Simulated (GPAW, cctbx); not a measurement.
# How far are the atoms of (AlAs)1(BeTe)1 from free atoms?

Question: by how much does bonding change the X-ray structure factors of (AlAs)1(BeTe)1, how firmly does DFT give the change, and what does a routine refinement make of it?

The cell is a (AlAs)1(BeTe)1 superlattice along [001] of the zinc-blende type, started at the mean lattice constant and relaxed freely, with no substrate. All numbers below are calculated.

## Step 1: Relax the structure

The density hangs on the geometry, so cell and atoms are relaxed first, with the symmetry held. The cutoff is set higher than for the density because stress converges slowly with plane waves.

Settings: GPAW 26.7.0, PBE, 570 eV, 6×6×4 k-points (along the axes of the calculation cell), Fermi–Dirac width 0.1 eV, BFGS to 0.03 eV/Å.

```text
cell
1.0
     4.026973119    0.000000000    0.000000000
     0.000000000    4.026973119    0.000000000
     0.000000000    0.000000000    5.695000000
Al As Be Te
1 1 1 1
Direct
0.000000000 0.000000000 0.000000000
0.500000000 0.000000000 0.250000000
0.500000000 0.500000000 0.500000000
0.000000000 0.500000000 0.750000000
```

```console
$ OMP_NUM_THREADS=1 mpirun -n 4 gpaw python run.py > gpaw.log
```

```text
BFGS:    0      -16.116883        2.846901
BFGS:    1      -16.346633        2.034740
BFGS:    2      -16.696592        0.759174
BFGS:    3      -16.723547        0.545913
...
BFGS:   12      -16.758009        0.033632
BFGS:   13      -16.758146        0.036921
BFGS:   14      -16.758280        0.022478
cell  4.0409 4.0119 5.7380  90.00 90.00 90.00
volume 93.021 A^3, largest force 0.022 eV/A, largest stress 0.12 GPa
```

After 14 steps the volume has changed by +0.7 % and the energy by -0.641 eV; the largest stress left is 0.12 GPa. It took 94 s on 4 cores of Arm Neoverse V2 (shared host), peak memory 1 GiB.

Relaxed structure: Pmm2 (no. 25), a = 4.0119 Å, b = 4.0409 Å, c = 5.7380 Å, α = 90.00°, β = 90.00°, γ = 90.00°.

| atom | mult. | x | y | z |
| --- | --- | --- | --- | --- |
| Te1 | 1 | 1/2 | 0 | 0.2756 |
| As1 | 1 | 0 | 1/2 | 0.7251 |
| Al1 | 1 | 0 | 0 | 0.9679 |
| Be1 | 1 | 1/2 | 1/2 | 0.5314 |

## Step 2: The all-electron density

X-rays see the whole electron density, so the PAW density is rebuilt with its core regions. Subtracting spherical free atoms from the same code cancels the cores and leaves the deformation density Δρ, the part due to bonding.

Settings: PBE, 450 eV, 6×6×5 k-points (along the axes of the calculation cell), Fermi–Dirac width 0.1 eV; primitive cell of 4 atoms.

```console
$ OMP_NUM_THREADS=1 mpirun -n 4 gpaw python run.py > gpaw.log
```

```text
|iter:   1|       0s |  -17.089433 | -0.30 |       |
|iter:   2|       0s |  -17.019823 | -2.29 | -0.89 |
|iter:   3|       1s |  -16.752761 | -1.93 | -0.92 |
...
|iter:   7|       3s |  -16.751204c| -6.39 | -3.29 |
|iter:   8|       3s |  -16.751205c| -7.33 | -3.79 |
|iter:   9|       3s |  -16.751205c| -8.10c| -4.13c|
```

```text
grid (40, 40, 60)  electrons 102.000  moved by bonding 0.913 e
deformation density beyond 0.5 A of the nuclei: max 0.150, min -0.075 e/A^3
atom        x       y       z   Voronoi charge  moment
Te1    0.5000  0.0000  0.2756      0.021       0.00
As2    0.0000  0.5000  0.7251     -0.184       0.00
Al3    0.0000  0.0000  0.9679      0.158       0.00
Be4    0.5000  0.5000  0.5314      0.004       0.00
mean inner potential of superposed free atoms 13.964 V
total magnetic moment 0.000 muB
```

Deformation density in a plane through the shortest contact of the As atom at the origin, in 0.01 e/Å³ (clipped at ±99); x from -1.6 to 3.9 Å, y from 2.4 down to -2.4 Å:

```text
  1   3  -1  -3  -3  -2  -1  -1  -1  -1  -1  -1  -1  -1  -1  -1
  .   .   .  -3  -3  -2  -1  -1  -1  -1  -1  -1  -1  -1  -1  -1
  3   .   8   3   2   0  -1  -1  -1  -1  -1  -1  -1  -1  -1  -1
 -2   3   9  11   8   3   0   0  -1  -2  -2  -2  -1   0  -1  -1
 -1   4  10  12   7   1   1   3   2  -2  -4  -3  -2  -1  -1  -1
  0   2   4   1   .  -3   2   9   8   3   4   .  -2  -3  -2  -2
 -1  -1  -3  -4   .   .   0  13  12   8   .   .   2  -3  -2  -1
 -1  -1  -2  -5   .  -4   0   8   7   3   4   .   6   4   2   0
 -1   0   2   1  -2  -4  -1   2   1  -1  -1   6  12  11   6   1
 -1   0   2   2   1  -1  -1  -1  -1  -1   1   6  12   9   3   1
 -1  -1   0   1   0   0  -1  -1  -1  -1   0   2   2  -3   .  -3
 -1  -1  -1  -1  -1  -1  -1  -1  -1  -1  -1  -1  -5   .   .   .
 -1  -1  -1  -1  -1  -1  -1  -1  -1  -1  -1  -1  -2  -5  -4  -4
```

Atoms in or within 0.15 Å of the plane: As (3.5, -1.9), As (0.0, 0.0), Be (2.3, 0.0), Be (-1.2, 1.9) Å. Dots mark points within about 0.45 Å of a nucleus; large values next to them are atomic features.

As gains most (-0.18 e) and Al loses most (+0.16 e); As is the most electronegative element, but the order of the others doesn't follow electronegativity. Such charges fall far short of formal ones, since overlapping free atoms already put density on their neighbours. Along the shortest contact from the As atom at the map's origin, As–Be at 2.29 Å, Δρ is +0.14 e/Å³ at the midpoint: a bond charge, the mark of covalency. At the midpoints of other shortest contacts it is +0.15 (As–Al, 2.45 Å), +0.09 (Te–Be, 2.50 Å) and +0.11 (Te–Al, 2.67 Å) e/Å³. Point values carry grid noise of about 0.01 e/Å³. The run needed 9 iterations, 7.2 s.

## Step 3: Structure factors

The Fourier components of Δρ, added to those of the free atoms, give the static X-ray structure factors; the Mott–Bethe relation turns them into the Fourier components V of the potential that fast electrons feel.

```text
static structure factors of the conventional cell: F in electrons, V (Mott-Bethe) in volts
   h  k  l      d  |F| table  |F| free   |F| DFT   change   |V| free  |V| DFT  change %
   0  0  1  5.7380    15.435    15.453    15.341   -0.112     0.943    1.149     21.8
   0  1  0  4.0409    25.042    25.066    24.806   -0.260     2.361    2.570      8.9
   1  0  0  4.0119     9.262     9.276     9.214   -0.063     0.574    0.624      8.7
   0  1  1  3.3038    71.177    71.230    71.599    0.370     6.547    6.337     -3.2
   1  0  1  3.2879    75.039    75.096    75.418    0.321     6.974    6.796     -2.6
   0  0  2  2.8690    56.675    56.695    56.772    0.077     3.704    3.674     -0.8
   1  1  0  2.8470    58.573    58.593    58.653    0.060     3.757    3.733     -0.6
   1  1  1  2.5504    24.988    25.002    24.943   -0.060     2.052    2.071      0.9
   0  1  2  2.3393    26.293    26.314    26.292   -0.022     2.250    2.259      0.4
   1  0  2  2.3337    26.432    26.448    26.299   -0.149     1.751    1.791      2.3
   1  1  2  2.0209    69.686    69.678    69.528   -0.150     5.380    5.410      0.6
   0  2  0  2.0205    73.657    73.649    73.489   -0.159     5.703    5.735      0.6
   2  0  0  2.0060    73.467    73.456    73.286   -0.170     5.659    5.693      0.6
   0  0  3  1.9127    38.406    38.410    38.322   -0.088     2.700    2.715      0.5
```

The largest X-ray change is +0.37 e on 011, 0.5 % of |F|. For electrons V goes as (Z − F)/g², so a change of F counts against Z − F, which is small at low angle and wherever the atoms' terms cancel: |V| of 001 moves by +21.8 % (0.94 to 1.15 V) against -0.7 % in |F|. The last three rows still change by up to 0.17 e; the table stops while the angles are still low. The tabulated Hartree–Fock atoms differ from the free DFT atoms by up to 0.06 e, so the choice of reference atom matters too.

## Step 4: How cheap can the run be?

Cheaper settings are set against the first, tightest run to find what the result needs. Some rows differ from it in more than one setting, so each label gives them all, and single effects show between rows that share the rest.

```csv
run,ΔF 011 (e),ΔF 101 (e),ΔF 010 (e),q(As) (e),moved (e),time
450 eV 6×6×5,+0.370,+0.321,-0.260,-0.184,0.913,7.2 s
250 eV 6×6×4,+0.369,+0.321,-0.260,-0.183,0.906,5 s
350 eV 6×6×4,+0.370,+0.321,-0.260,-0.185,0.910,6.4 s
```

Within 0.01 e of the base on all three: 250 eV 6×6×4 and 350 eV 6×6×4. The largest error, 0.001 e, comes with 250 eV 6×6×4. Times are from shared hosts.

## Step 5: Refining ordinary atoms against data with bonding

Routine crystallography fits spherical atoms. To see the bias, intensities are simulated from tabulated atoms plus the DFT change ΔF, so that bonding alone can misfit (4244 reflections of the full sphere, merged to the counts below, to 0.45 Å, 0.5 % proportional noise plus counting noise, assumed isotropic U as listed, Δρ smeared by the mean U) and refined with cctbx over different ranges.

```
                    range  data      R1  GooF  U Te1 (true 0.0082)  U As1 (true 0.0098)  U Al1 (true 0.0132)  U Be1 (true 0.017)  largest shift (Å)  Δρ max, min (e/Å³)
                 all data  1243  0.0050  0.97               0.0082               0.0098               0.0131              0.0172             0.0015         0.28, -0.23
 low resolution, d > 0.84   221  0.0032  1.07               0.0081               0.0097               0.0128              0.0170             0.0038         0.09, -0.09
     high order, d < 0.75   944  0.0061  0.94               0.0082               0.0098               0.0132              0.0173             0.0003         0.30, -0.18
occupancies free, d > 0.7   360  0.0035  1.03               0.0082               0.0098               0.0130              0.0172             0.0030         0.12, -0.13
```

With all data GooF is 0.97, so at this noise the bonding hardly shows; the top residual peak lies 2.29 Å from Al and 2.29 Å from Al. U of Al1 is off by -3 % at low resolution and by +0 % from high-order data, where mostly the cores scatter (GooF 0.94). Be1 is displaced by 0.004 Å at low resolution. With Te1 held at 1 and the scale free, the other occupancies refine to As1 1.001(0.001), Al1 1.000(0.003) and Be1 1.000(0.015), within three s.u. of full.

## Step 6: Answer

Bonding moves 0.91 e in the primitive cell of (AlAs)1(BeTe)1 and changes the structure factors of the conventional cell in the table above by at most 0.37 e (011, 0.5 %), and among reflections above 2 % of the strongest by up to 1.0 % (010). The shortest bond, As–Be, has Δρ = +0.14 e/Å³ at its midpoint, a covalent bond charge. Within 0.01 e of the base on all three: 250 eV 6×6×4 and 350 eV 6×6×4. The largest error, 0.001 e, comes with 250 eV 6×6×4. With all data GooF is 0.97, so at this noise the bonding hardly shows. Limits: static density, frozen cores, no spin–orbit coupling.

[Outputs are excerpts: Python notices, other lines and further rows are left out; steps that failed or that the build refused (PBEsol, TPSS) are not shown.]

[Logs are printed without paths, hosts, clocks, repeated set-up lines and the standing remarks that a program may print on its own settings, such as how far it seeks lower states.]
